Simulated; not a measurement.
# Calculated records

## Mg6CdPb: relaxing a made-up structure

Symmetry: Amm2, No. 38, orthorhombic system. The conventional cell has a = 5.002 Å, b = 6.706 Å, c = 10.824 Å, α = 90.00°, β = 90.00°, γ = 90.00°. Nearest to Pb lie 10 Mg at 3.13 to 3.18 Å and 2 Cd at 3.35 Å. Nearest to Cd lie 10 Mg at 3.09 to 3.21 Å and 2 Pb at 3.35 Å. Nearest to Mg lie 2 Cd at 3.10 Å and 10 Mg at 3.13 to 3.35 Å. Mg has 10 Mg at 3.12 to 3.35 Å and 2 Pb at 3.13 Å nearest. Nearest to Mg lie 2 Cd at 3.09 Å and 7 Mg at 3.13 to 3.23 Å and 2 Pb at 3.16 Å. Nearest to Mg lie 8 Mg at 3.12 to 3.36 Å and 2 Cd at 3.15 to 3.21 Å and 2 Pb at 3.18 Å. Farther neighbours are not listed.

```
Pb Cd Mg
1.0
     5.00198    0.00000    0.00000
     0.00000    3.35295    5.41202
     0.00000   -3.35295    5.41202
Pb Cd Mg
1 1 6
Direct
  0.50000 0.16303 0.16303
  0.50000 0.66676 0.66676
  0.00000 0.83675 0.83675
  0.00000 0.33742 0.33742
  0.00000 0.34824 0.82528
  0.00000 0.82528 0.34824
  0.50000 0.16411 0.66251
  0.50000 0.66251 0.16411
```

* method: DFT, PBEsol, plane-wave PAW, files of the set soft_1, scalar-relativistic, no spin, cell and ions relaxed at zero pressure; PAW set soft_1 (and 1 further level or step)
* program: unnamed code
* settings of one run: cutoff 420 eV, 5×5×5 k-mesh, Fermi-Dirac occupations, smearing width 0.05 eV, PAW set soft 1
* cost: 2 runs, 62 s in all on 4 threads of Arm Neoverse V1, shared host (the runs of this entry)
* notes: Bands cross the Fermi level, so it is a metal or semimetal at this level. Spin-orbit coupling is left out, which can matter for elements this heavy.
* space group, relaxed: Amm2
* conventional cell: a = 5.002, b = 6.706, c = 10.824 Å; α = 90.0°, β = 90.0°, γ = 90.0°
* volume per atom: 22.69 Å³ (guess 22.56)

Mg6CdPb relaxes to Amm2 with a = 5.002, b = 6.706 and c = 10.824 Å. The guessed volume was near the relaxed one.

[Logs are printed without paths, hosts, clocks, repeated set-up lines and the standing remarks that a program may print on its own settings, such as how far it seeks lower states.]

[Hosts, paths, dates, database ids (printed as entryN), source tags and the programs' standing remarks are cut or masked in the printed files.]
